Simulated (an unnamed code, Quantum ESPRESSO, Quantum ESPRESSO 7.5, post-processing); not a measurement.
# Ballistic transmission: B chain with one bond drawn out by 0.3 Å

How well does the junction conduct in the ballistic limit? It is: B chain with one bond drawn out by 0.3 Å.

Calculated with Quantum ESPRESSO 7.5; plane-wave DFT, PBE, GBRV ultrasoft pseudopotentials (cross-check by the unnamed code with PAW datasets).

Report form: the programs' logs are mostly left out.

**1. The structure**

The cell holds 12 atoms: 12 B. Cell: a = 7.500 Å, b = 7.500 Å, c = 18.900 Å, α = 90.0°, β = 90.0°, γ = 90.0°. Regions: left lead, 6 atoms (6 B); right lead, 6 atoms (6 B). Vacuum lies along a and b. The structure is stacked along c, and the current runs across the ab planes.

As a file:

```cif
data_structure
_symmetry_space_group_name_H-M 'P 1'
_symmetry_Int_Tables_number 1
_cell_length_a 7.5000
_cell_length_b 7.5000
_cell_length_c 18.9000
_cell_angle_alpha 90.000
_cell_angle_beta 90.000
_cell_angle_gamma 90.000
_cell_volume 1063.12
loop_
_atom_site_label
_atom_site_type_symbol
_atom_site_fract_x
_atom_site_fract_y
_atom_site_fract_z
_atom_site_occupancy
B1 B 0.50000 0.50000 0.00000 1
B2 B 0.50000 0.50000 0.08201 1
B3 B 0.50000 0.50000 0.16402 1
B4 B 0.50000 0.50000 0.24603 1
B5 B 0.50000 0.50000 0.32804 1
B6 B 0.50000 0.50000 0.41005 1
B7 B 0.50000 0.50000 0.50794 1
B8 B 0.50000 0.50000 0.58995 1
B9 B 0.50000 0.50000 0.67196 1
B10 B 0.50000 0.50000 0.75397 1
B11 B 0.50000 0.50000 0.83598 1
B12 B 0.50000 0.50000 0.91799 1
```

**2. Ground state**

One periodic cell holds a stretch of lead, the junction and more lead; the atoms stay as built.

Contents of scf.in:

```
&control
  prefix = 'scf'
  outdir = './out'
  pseudo_dir = './pseudo'
  calculation = 'scf'
  tprnfor = .true.
/
&system
  ibrav = 0
  nat = 12
  ntyp = 1
  ecutwfc = 34
  ecutrho = 170
  occupations = 'smearing'
  smearing = 'mv'
  degauss = 0.01
/
&electrons
  conv_thr = 1e-07
  mixing_beta = 0.25
  electron_maxstep = 120
  mixing_mode = 'local-TF'
/
ATOMIC_SPECIES
  B   10.8100  b_pbe_v1.4.uspp.F.UPF
CELL_PARAMETERS angstrom
  7.50000000000000 0.00000000000000 0.00000000000000
  0.00000000000000 7.50000000000000 0.00000000000000
  0.00000000000000 0.00000000000000 18.90000000000000
ATOMIC_POSITIONS crystal
  B   0.500000000000 0.500000000000 0.000000000000
  B   0.500000000000 0.500000000000 0.082010582011
  B   0.500000000000 0.500000000000 0.164021164021
  B   0.500000000000 0.500000000000 0.246031746032
  B   0.500000000000 0.500000000000 0.328042328042
  B   0.500000000000 0.500000000000 0.410052910053
  B   0.500000000000 0.500000000000 0.507936507937
  B   0.500000000000 0.500000000000 0.589947089947
  B   0.500000000000 0.500000000000 0.671957671958
  B   0.500000000000 0.500000000000 0.753968253968
  B   0.500000000000 0.500000000000 0.835978835979
  B   0.500000000000 0.500000000000 0.917989417989
K_POINTS automatic
  1 1 3 0 0 0
```

Launch:

```sh
$ OMP_NUM_THREADS=1 mpirun -n 2 pw.x -nk 1 -in scf.in > scf.out
```

Read from the output:

* free energy: -1022.9342 eV
* Fermi energy: -4.567 eV

The run needed 21 iterations to bring the estimated error under 1e-07 Ry; the largest force on any atom, held or free, is 4.13 eV/Å.

**3. Transmission with pwcond.x**

prefixt takes both regions from one run: the lead from 0 to bdl, the scattering region from bdl to bds (units of alat). ikind = 1 puts the same lead on both sides. The program's T_tot counts both spins in a run without spin; the tables below give T per spin.

Contents of cond.in:

```
&inputcond
  outdir = './out'
  prefixt = 'scf'
  tran_file = 'cond.dat'
  bdl = 0.6200000000
  bds = 2.5200000000
  ikind = 1
  ewind = 4.0
  epsproj = 1e-05
  nz1 = 7
  energy0 = 2.0
  denergy = -0.1
/
1
  0.00000000 0.00000000 1.00000000
41
```

Launch:

```sh
$ OMP_NUM_THREADS=1 mpirun -n 2 pwcond.x -in cond.in > cond.out
```

Read from the output:

```
lead channels at the Fermi level, one spin : 2
transmission at the Fermi level, one spin  : 1.910
conductance                                : 1.910 G₀
```

Per spin. Open channels against energy, zero at the Fermi level:

energy (eV), open channels and a bar:
```
    -2.00       0.00 
    -1.80       0.00 
    -1.60       0.00 
    -1.40       0.00 
    -1.20       0.00 
    -1.00       0.00 
    -0.90       0.00 
    -0.70       2.00 ##############################
    -0.50       2.00 ##############################
    -0.30       2.00 ##############################
    -0.10       2.00 ##############################
     0.00       2.00 ##############################
     0.10       2.00 ##############################
     0.30       2.00 ##############################
     0.50       2.00 ##############################
     0.70       2.00 ##############################
     0.90       2.00 ##############################
     1.00       2.00 ##############################
     1.20       2.00 ##############################
     1.40       2.00 ##############################
     1.60       2.00 ##############################
     1.80       2.00 ##############################
     2.00       2.00 ##############################
```

Per spin. The transmission by energy, zero at the Fermi level:

| energy (eV) | transmission |
| --- | --- |
| -2.00 | 0 |
| -1.90 | 0 |
| -1.70 | 0 |
| -1.60 | 0 |
| -1.40 | 0 |
| -1.30 | 0 |
| -1.20 | 0 |
| -1.00 | 0 |
| -0.90 | 0 |
| -0.80 | 1.16 |
| -0.60 | 1.67 |
| -0.50 | 1.73 |
| -0.30 | 1.82 |
| -0.20 | 1.86 |
| -0.10 | 1.89 |
| 0.00 | 1.91 |
| 0.10 | 1.92 |
| 0.20 | 1.91 |
| 0.30 | 1.90 |
| 0.50 | 1.85 |
| 0.60 | 1.82 |
| 0.80 | 1.78 |
| 0.90 | 1.76 |
| 1.00 | 1.74 |
| 1.20 | 1.72 |
| 1.30 | 1.71 |
| 1.40 | 1.71 |
| 1.60 | 1.71 |
| 1.70 | 1.71 |
| 1.90 | 1.72 |
| 2.00 | 1.72 |

At no point does T exceed the number of channels.

**4. The open system, with ewind = 1.0**

How much does a setting matter? One run is repeated with a change.

cond.w.in, as its differences from the input of step 3:

```diff
@@ -3,3 +3,3 @@
   prefixt = 'scf'
-  tran_file = 'cond.dat'
+  tran_file = 'cond.w.dat'
   bdl = 0.6200000000
@@ -7,3 +7,3 @@
   ikind = 1
-  ewind = 4.0
+  ewind = 1.0
   epsproj = 1e-05
```

Launch:

```sh
$ OMP_NUM_THREADS=1 mpirun -n 2 pwcond.x -in cond.w.in > cond.w.out
```

The changed values were drawn from a wide range, not chosen for quality; the comparison shows what they did here together.

Beside the run it was changed from:

| quantity | this run | unchanged run | difference |
| --- | --- | --- | --- |
| transmission at the Fermi level, one spin | 1.910 | 1.910 | -2.6e-5 |
| lead channels at the Fermi level, one spin | 2 | 2 | 0 |

Over all energies T moves by up to 0.0030, at -0.8 eV.

The physical values in this table stay within 0.05 %.

**5. Transmission with pwcond.x, with ikind = 2**

One more run, with a changed input.

cond.bad.in, as its differences from the input of step 3:

```diff
@@ -3,6 +3,6 @@
   prefixt = 'scf'
-  tran_file = 'cond.dat'
+  tran_file = 'cond.bad.dat'
   bdl = 0.6200000000
   bds = 2.5200000000
-  ikind = 1
+  ikind = 2
   ewind = 4.0
```

Launch:

```sh
$ OMP_NUM_THREADS=1 mpirun -n 2 pwcond.x -in cond.bad.in > cond.bad.out
```

The program refused the input before any cycle.

The program's message: “Error in routine init_orbitals (1): Too big atomic spheres”

The change that led to it: inputcond.ikind = 2.

The message: “init_orbitals (1): Too big atomic spheres”. ikind = 2 asks for a second, right-hand lead, for which no boundary (bdr) or run was given; ikind = 1 fits one lead on both sides.

**6. The same in the unnamed code**

As a check, the same structure is run in the unnamed code.

Level of this step: plane-wave DFT, PBE, unnamed-code PAW (unnamed code).

Contents of input.yaml:

```yaml
crystal:
  lattice:
    - [7.5, 0.0, 0.0]
    - [0.0, 7.5, 0.0]
    - [0.0, 0.0, 18.9]
  atoms:
    - { symbol: B, position: [0.5, 0.5, 0.0] }
    - { symbol: B, position: [0.5, 0.5, 0.082010582] }
    - { symbol: B, position: [0.5, 0.5, 0.164021164] }
    - { symbol: B, position: [0.5, 0.5, 0.246031746] }
    - { symbol: B, position: [0.5, 0.5, 0.328042328] }
    - { symbol: B, position: [0.5, 0.5, 0.4100529101] }
    - { symbol: B, position: [0.5, 0.5, 0.5079365079] }
    - { symbol: B, position: [0.5, 0.5, 0.5899470899] }
    - { symbol: B, position: [0.5, 0.5, 0.671957672] }
    - { symbol: B, position: [0.5, 0.5, 0.753968254] }
    - { symbol: B, position: [0.5, 0.5, 0.835978836] }
    - { symbol: B, position: [0.5, 0.5, 0.917989418] }
kpoints:
  mp_grid: { grid: [1, 1, 4] }
hamiltonian:
  xc: pbe
scf:
  occupations: { method: fermi_dirac, width: 0.1 }
  convergence: { dr2_threshold: 1.0e-08 }
output:
  transmission:
    leads: [[0, 1]]
    e_range: [-2.0, 2.0]
    de: 0.05
    kmesh: [1, 1]
    reduced_basis: true
  write_potential: true
  write_density: true
  volumetric_format: npy
  elf: true
```

Launch:

```sh
$ dft run input.yaml --threads 2 --pin off --max-ram 4096MiB --backend cpu --events-out ev --progress --plain --runs-dir out
```

The job ended after 32 s (2 threads; peak memory 0.94 GiB).

This step gave:

| Quantity | Value |
| --- | --- |
| free energy | -1850.1290 eV |
| energy at zero smearing | -1850.0164 eV |
| smearing term TS | 0.2253 eV |
| Fermi energy | -4.498 eV |
| symmetry operations | 16 |
| transmission at the Fermi level, one spin | 1.898 |
| step of the lead's Hamiltonian over a period | 42.2 meV |

Per spin. The transmission by energy, zero at the Fermi level:

| energy (eV) | transmission |
| --- | --- |
| -2.000 | 0 |
| -1.800 | 0 |
| -1.600 | 0 |
| -1.400 | 0 |
| -1.200 | 0 |
| -1.000 | 0 |
| -0.900 | 1.75 |
| -0.800 | 1.48 |
| -0.600 | 1.67 |
| -0.400 | 1.85 |
| -0.200 | 1.90 |
| -0.150 | 1.91 |
| 0.000 | 1.90 |
| 0.200 | 1.86 |
| 0.400 | 1.81 |
| 0.600 | 1.77 |
| 0.800 | 1.74 |
| 1.000 | 1.72 |
| 1.200 | 1.71 |
| 1.400 | 1.71 |
| 1.600 | 1.71 |
| 1.800 | 1.71 |
| 2.000 | 1.72 |

Per spin. Open channels against energy, zero at the Fermi level:

| energy (eV) | open channels |
| --- | --- |
| -2.00 | 0 |
| -1.85 | 0 |
| -1.70 | 0 |
| -1.60 | 0 |
| -1.45 | 0 |
| -1.30 | 0 |
| -1.15 | 0 |
| -1.05 | 0 |
| -0.90 | 2 |
| -0.75 | 2 |
| -0.60 | 2 |
| -0.50 | 2 |
| -0.35 | 2 |
| -0.20 | 2 |
| -0.05 | 2 |
| 0.00 | 2 |
| 0.05 | 2 |
| 0.20 | 2 |
| 0.35 | 2 |
| 0.50 | 2 |
| 0.60 | 2 |
| 0.75 | 2 |
| 0.90 | 2 |
| 1.05 | 2 |
| 1.15 | 2 |
| 1.30 | 2 |
| 1.45 | 2 |
| 1.60 | 2 |
| 1.70 | 2 |
| 1.85 | 2 |
| 2.00 | 2 |

ELF in the ca plane at fractional y = 0.500, with atoms of B within 0.2 Å of it. It is the smooth field of the valence electrons, not physical close to the nuclei.

Ten even steps from '0' (0.00) to '9' (0.97), each cell a mean:
```
00000000000000000000000000000000000000000000
00000000000000000000000000000000000000000000
00000000000000000000000000000000000000000000
11111111111111111111111111111111111111111111
23322332332233333322322333333233323322332333
46645654665566456545654665566456546655664565
58856874786588579747975786588569747855885796
29925971794398269618971795299259718933982695
19924970793298159508970794199149608932981695
38945973895498369738973795498369738944983796
57756865785587568657865786577568657855875686
35534543454455445434543454455445434544543454
22222221222222222212211222222222212222222222
00000000000011000000000010011000000000000000
00000000000000000000000000000000000000000000
00000000000000000000000000000000000000000000
00000000000000000000000000000000000000000000
```
Columns run along c (18.9 Å), rows up along a (7.5 Å). Atoms in or near the plane, at fractional coordinates: B at (0.00, 0.50), B at (0.08, 0.50), B at (0.16, 0.50), B at (0.25, 0.50), B at (0.33, 0.50), B at (0.41, 0.50), B at (0.51, 0.50), B at (0.59, 0.50), B at (0.67, 0.50), B at (0.75, 0.50), B at (0.84, 0.50), B at (0.92, 0.50).

Valence density in the ca plane at fractional y = 0.500, with atoms of B within 0.2 Å of it. It is the smooth field of the valence electrons, not physical close to the nuclei.

Ten even steps from '0' (0.0 e/Å³) to '9' (1.2 e/Å³), each cell a mean:
```
00000000000000000000000000000000000000000000
00000000000000000000000000000000000000000000
00000000000000000000000000000000000000000000
00000000000000000000000000000000000000000000
00000000000000000000000000000000000000000000
00000000000000000000000000000000000000000000
22322322232233223222222232233223222322322232
47745764775577467635553675477457647755774676
49946983895599479736663896499469838955984797
35544543554455445433333454455445435544553454
11111111111111111111111111111111111111111111
00000000000000000000000000000000000000000000
00000000000000000000000000000000000000000000
00000000000000000000000000000000000000000000
00000000000000000000000000000000000000000000
00000000000000000000000000000000000000000000
00000000000000000000000000000000000000000000
```
Columns run along c (18.9 Å), rows up along a (7.5 Å). Atoms in or near the plane, at fractional coordinates: B at (0.00, 0.50), B at (0.08, 0.50), B at (0.16, 0.50), B at (0.25, 0.50), B at (0.33, 0.50), B at (0.41, 0.50), B at (0.51, 0.50), B at (0.59, 0.50), B at (0.67, 0.50), B at (0.75, 0.50), B at (0.84, 0.50), B at (0.92, 0.50).

The unnamed code finds T = 1.90 against pwcond's 1.91.

**7. All levels side by side**

All levels:

| step | T at the Fermi level (per spin) | conductance (G0) | r.m.s. T(E) from the first | CPU time of the step (s) | peak memory (GiB) |
| --- | --- | --- | --- | --- | --- |
| unnamed code | 1.898 | - | 0 | 62.89 | 0.944 |
| pwcond | 1.91 | 1.91 | 0.2792 | - | - |
| pwcond, changed setting | 1.91 | 1.91 | 0.2793 | - | - |

Per spin. Transmission against energy, zero at the Fermi level:

| energy (eV) | unnamed code | pwcond | pwcond, changed setting |
| --- | --- | --- | --- |
| -2.00 | 0 | 0 | 0 |
| -1.80 | 0 | 0 | 0 |
| -1.60 | 0 | 0 | 0 |
| -1.40 | 0 | 0 | 0 |
| -1.20 | 0 | 0 | 0 |
| -1.00 | 0 | 0 | 0 |
| -0.90 | 1.75 | 0 | 0 |
| -0.70 | 1.55 | 1.58 | 1.58 |
| -0.50 | 1.78 | 1.73 | 1.73 |
| -0.30 | 1.89 | 1.82 | 1.82 |
| -0.10 | 1.91 | 1.89 | 1.89 |
| 0.00 | 1.90 | 1.91 | 1.91 |
| 0.10 | 1.88 | 1.92 | 1.92 |
| 0.30 | 1.84 | 1.90 | 1.90 |
| 0.50 | 1.79 | 1.85 | 1.85 |
| 0.70 | 1.75 | 1.79 | 1.79 |
| 0.90 | 1.73 | 1.76 | 1.76 |
| 1.00 | 1.72 | 1.74 | 1.74 |
| 1.20 | 1.71 | 1.72 | 1.72 |
| 1.40 | 1.71 | 1.71 | 1.71 |
| 1.60 | 1.71 | 1.71 | 1.71 |
| 1.80 | 1.71 | 1.71 | 1.71 |
| 2.00 | 1.72 | 1.72 | 1.72 |

**8. By hand**

G = 1.91 × 77.48 µS = 148 µS a cell, a resistance of 6.76 kΩ.

**9. Summary of results**

```yaml
conductance_from_t_at_the_fermi_level_a_cell: 1.91 G₀
lead_channels_per_spin: 2.00
the_same_conductance_by_dft: 1.90 G₀
```

The junction conducts 1.91 G₀ a cell at the Fermi level (PBE, GBRV ultrasoft). At the Fermi level the junction passes 96 % of what the leads offer, nearly all. At the Fermi level pwcond and the unnamed code differ by 0.67 %, a close match. Away from the Fermi level the two curves part, by 0.28 in r.m.s. The unnamed code finds a step of 42 meV across the lead's period inside the junction cell: the lead is too short to be bulk-like, which bears on both codes. Over -2 to 2 eV, T lies between 0 and 1.9 per spin. The geometry is as built, not relaxed, and the leads are short.

[Logs are printed without paths, hosts, clocks, repeated set-up lines and the standing remarks that a program may print on its own settings, such as how far it seeks lower states.]

[Hosts, paths, dates, database ids (printed as entryN), source tags and the programs' standing remarks are cut or masked in the printed files.]

[Maps of the electrostatic potential energy from the unnamed code leave out the sawtooth potential of an applied field or a dipole correction, so their vacuum need not be flat; planar profiles and work functions include it.]
